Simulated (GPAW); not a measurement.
```xyz
7
Lattice="2.973 0.000 0.000 -1.486 2.575 0.000 0.000 0.000 25.437" Properties=species:S:1:pos:R:3 subject="VGe2N4 monolayer: simulated STM images" method="GPAW, PAW setups; slab in vacuum (and 1 further level or step)" program="GPAW 26.7.0" settings_of_one_run="mode pw, cutoff 500 eV, PBE, k mesh (12, 12), fermi-dirac smearing, smearing width 0.05 eV, nbands 200, dipole on, probe 6.8 Å, height 4 Å, vac 9 Å, STM (-0.5, 0.5) V, collinear spin, starting moments 0 0 0 1 0 0 0 μB" cost="3 runs, 86 min in all on 1 thread of Arm Neoverse V1, shared host (the runs of this entry)" notes="The images are of Tersoff-Hamann type: an s-wave tip, no tip-sample forces, heights closer than in a microscope. One magnetic start was tried; another order may lie lower. The layer’s cell and atoms come from the relaxation; spin-orbit coupling and temperature are left out." work_function_both_faces="5.93 eV" dipole_along_the_normal="0.0016 e Å, near the numerical noise" corrugation_at_minus_0p5_v="0.187 Å as printed, 0.12 Å or less without short-wave noise" corrugation_at_0p5_v="0.446 Å as printed, 0.30 Å or less without short-wave noise"
N     0.000    0.000    9.000
Ge    0.000    1.716    9.681
N     0.000    1.716   11.574
V     0.000    0.000   12.719
N     0.000    1.716   13.863
Ge    0.000    1.716   15.756
N     0.000    0.000   16.437
```

[Logs are printed without paths, hosts, clocks, repeated set-up lines and the standing remarks that a program may print on its own settings, such as how far it seeks lower states.]

[Hosts, paths, dates, database ids (printed as entryN), source tags and the programs' standing remarks are cut or masked in the printed files.]
